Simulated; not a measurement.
# Simulated STM of Ag(110)-(2x1)-O added row, part 2 of 2

Aim: Tersoff-Hamann images and vacuum spectra of Ag(110)-(2x1)-O added row.

Plane-wave DFT, LDA, built-in PAW (the session's first sound run).

So far, work function, upper face (eV): step 2 (relaxation) 5.14.

## 3. Band densities for the images (continued)

Band density in the cb plane at fractional x = 0.500, with atoms of Ag and O within 0.2 Å of it.

Ten steps, logarithmic in the rise over the least value, from '0' (0.00 Å⁻³) to '9' (0.45 Å⁻³), each cell a mean:
```
00112223333332211111589863100000000000000000
00011223333332211233255542100000000000000000
00011223345422213566212211000000000000000000
00011222246522224775210000000000000000000000
00011222235532335764310000000000000000000000
00011222223322235533210000000000000000000000
00011222222211223322210000000000000000000000
00011222222111222222210000000000000000000000
00011222223221234422210000000000000000000000
00011222234422345654310000000000000000000000
00011222246532234765210000000000000000000000
00011223346522224676211110000000000000000000
00011223344422212355134321000000000000000000
00111223333332211121477753100000000000000000
00112223333332211102699974100000000000000000
```
Columns run along c (16.0 Å, from fractional 0.27 to 0.97 of the cell), rows up along b (5.8 Å). Atoms in or near the plane, at fractional coordinates: Ag at (0.43, 0.25), Ag at (0.43, 0.75), Ag at (0.55, 0.26), Ag at (0.55, 0.74), O at (0.62, 0.00).

By hand: a state at energy E under a flat barrier decays with κ = 0.512 √(barrier in eV) Å⁻¹. For the window at +0.1 V the mean barrier is 5.15 − (+0.05) = 5.10 eV, so κ = 1.16 Å⁻¹ for states at the zone centre; the fit gives 1.18 Å⁻¹. It is larger, as for states with momentum along the surface, which decay faster.

Over the biases and setpoints the corrugation runs from 0.22 to 1.2 Å.

## 4. A changed input

A run with a changed input: it repeats the earlier run that gave the images with kpoints.mp_grid.grid from [14, 10, 1] to [4, 3, 1]; its output block differs too.

The input, input.yaml:

```yaml
crystal:
  lattice:
    - [4.09, 0.0, 0.0]
    - [0.0, 5.7841334701, 0.0]
    - [0.0, 0.0, 22.8841334701]
  atoms:
    - { symbol: Ag, position: [0.0, 0.0, 0.3714363933] }
    - { symbol: Ag, position: [0.0, 0.5, 0.3714363933] }
    - { symbol: Ag, position: [0.5, 0.25, 0.4346257367] }
    - { symbol: Ag, position: [0.5, 0.75, 0.4346257367] }
    - { symbol: Ag, position: [0.0, 0.0, 0.4929667162] }
    - { symbol: Ag, position: [0.0, 0.5, 0.4947663336] }
    - { symbol: Ag, position: [0.5, 0.2601496032, 0.5531710908] }
    - { symbol: Ag, position: [0.5, 0.7398503968, 0.5531710908] }
    - { symbol: Ag, position: [0.0, 0.0, 0.6159453196] }
    - { symbol: O, position: [0.5, 0.0, 0.6236425363] }
kpoints:
  mp_grid: { grid: [4, 3, 1] }
hamiltonian:
  xc: lda
scf:
  occupations: { method: fermi_dirac, width: 0.05 }
  convergence: { dr2_threshold: 1.0e-09 }
  n_extra_bands: 22
efield:
  axis: 3
  dipole_correction: true
  ramp_position: 0.97
  ramp_width: 0.06
output:
  band_densities: [{ e_range: [-0.5, 0] }, { e_range: [0, 0.5] }]
  write_potential: true
  write_density: true
  volumetric_format: npy
```

Run with:

```sh
> dft run input.yaml --threads 4 --pin off --max-ram 6144MiB --backend cpu --events-out ev --progress --plain --runs-dir out
```

The job ended after 15 s (4 threads of Arm Neoverse V1, shared host; peak memory 1.4 GiB; 60 s of CPU time).

```
                                    quantity  this run  earlier run  difference
              work function, upper face (eV)     5.015        5.150       -0.14
              work function, lower face (eV)     4.386        4.484      -0.098
               dipole along the normal (e·Å)  -0.08217     -0.08711      0.0049
              decay constant at -0.5 V (Å⁻¹)     1.207        1.346       -0.14
corrugation at -0.5 V, setpoint from 3 Å (Å)    0.3200        1.107       -0.79
              decay constant at +0.5 V (Å⁻¹)     1.269        1.183       0.086
corrugation at +0.5 V, setpoint from 3 Å (Å)     1.244       0.7619        0.48
```

What moves beyond 0.01 in its unit (for the dipole 0.5 % and 5e-5 e·Å, for corrugations under 0.1 Å a tenth of their size): corrugation at -0.5 V, setpoint from 3 Å (-0.787 Å), corrugation at +0.5 V, setpoint from 3 Å (+0.482 Å), decay constant at -0.5 V (-0.139 Å⁻¹), work function, upper face (-0.136 eV) and dipole along the normal (+0.00494 e·Å), among others.

The change shows in the results, which are not taken further.

## 5. Varying the input

Another changed input: it repeats the earlier run that gave the images with kpoints.mp_grid.grid from [14, 10, 1] to [5, 3, 1]; its output block differs too.

input.yaml, as its differences from that of step 4:

```diff
@@ -17,3 +17,3 @@
 kpoints:
-  mp_grid: { grid: [4, 3, 1] }
+  mp_grid: { grid: [5, 3, 1] }
 hamiltonian:
```

It took 17 s on 4 threads; peak memory 1.4 GiB.

| quantity | this run | earlier run | difference |
| --- | --- | --- | --- |
| work function, upper face (eV) | 5.237 | 5.150 | 0.087 |
| work function, lower face (eV) | 4.544 | 4.484 | 0.060 |
| dipole along the normal (e·Å) | -0.09059 | -0.08711 | -0.0035 |
| decay constant at -0.5 V (Å⁻¹) | 1.367 | 1.346 | 0.021 |
| corrugation at -0.5 V, setpoint from 3 Å (Å) | 1.259 | 1.107 | 0.15 |
| decay constant at +0.5 V (Å⁻¹) | 1.148 | 1.183 | -0.034 |
| corrugation at +0.5 V, setpoint from 3 Å (Å) | 0.4536 | 0.7619 | -0.31 |

What moves beyond 0.01 in its unit (for the dipole 0.5 % and 5e-5 e·Å, for corrugations under 0.1 Å a tenth of their size): corrugation at +0.5 V, setpoint from 3 Å (-0.308 Å), corrugation at -0.5 V, setpoint from 3 Å (+0.152 Å), work function, upper face (+0.0869 eV), dipole along the normal (-0.00348 e·Å) and work function, lower face (+0.0603 eV), among others.

The change shows in the results, which are not taken further.

## 6. Results

```json
{
  "work function": "5.15 eV",
  "filled states, sample bias -0.1 V, setpoint the mean density at 3 Å": "corrugation 1.1 Å, highest over Ag",
  "filled states, sample bias -0.1 V, setpoint the mean density at 5 Å": "corrugation 0.62 Å, highest over Ag",
  "filled states, sample bias -0.5 V, setpoint the mean density at 3 Å": "corrugation 1.1 Å, highest over Ag",
  "filled states, sample bias -0.5 V, setpoint the mean density at 5 Å": "corrugation 0.63 Å, highest over Ag",
  "filled states, sample bias -1 V, setpoint the mean density at 3 Å": "corrugation 1.2 Å, highest over Ag",
  "filled states, sample bias -1 V, setpoint the mean density at 5 Å": "corrugation 0.73 Å, highest over Ag",
  "empty states, sample bias +0.1 V, setpoint the mean density at 3 Å": "corrugation 0.51 Å, highest over Ag",
  "empty states, sample bias +0.1 V, setpoint the mean density at 5 Å": "corrugation 0.22 Å, highest over Ag",
  "empty states, sample bias +0.5 V, setpoint the mean density at 3 Å": "corrugation 0.76 Å, highest over Ag",
  "empty states, sample bias +0.5 V, setpoint the mean density at 5 Å": "corrugation 0.35 Å, highest over Ag",
  "empty states, sample bias +1 V, setpoint the mean density at 3 Å": "corrugation 0.78 Å, highest over Ag",
  "empty states, sample bias +1 V, setpoint the mean density at 5 Å": "corrugation 0.42 Å, highest over Ag"
}
```

In words: The bright spots lie over Ag in the filled states and over Ag in the empty states, with corrugations from 0.22 to 1.2 Å. Between 3 and 5 Å the density falls as exp(−2κz) with κ from 1.16 to 1.38 Å⁻¹, so the current drops by a factor of 10 to 16 per ångström. Windows of 0.1 eV or less hold few states of the mesh, so their images are sensitive to sampling. The Tersoff-Hamann model takes an s-wave tip and leaves out forces between tip and sample. The in-plane cell was held at the value typed in, not relaxed. Spin-orbit coupling is left out, which matters for the bands of elements this heavy.

[Logs are printed without paths, hosts, clocks, repeated set-up lines and the standing remarks that a program may print on its own settings, such as how far it seeks lower states.]

[Hosts, paths, dates, database ids (printed as entryN), source tags and the programs' standing remarks are cut or masked in the printed files.]
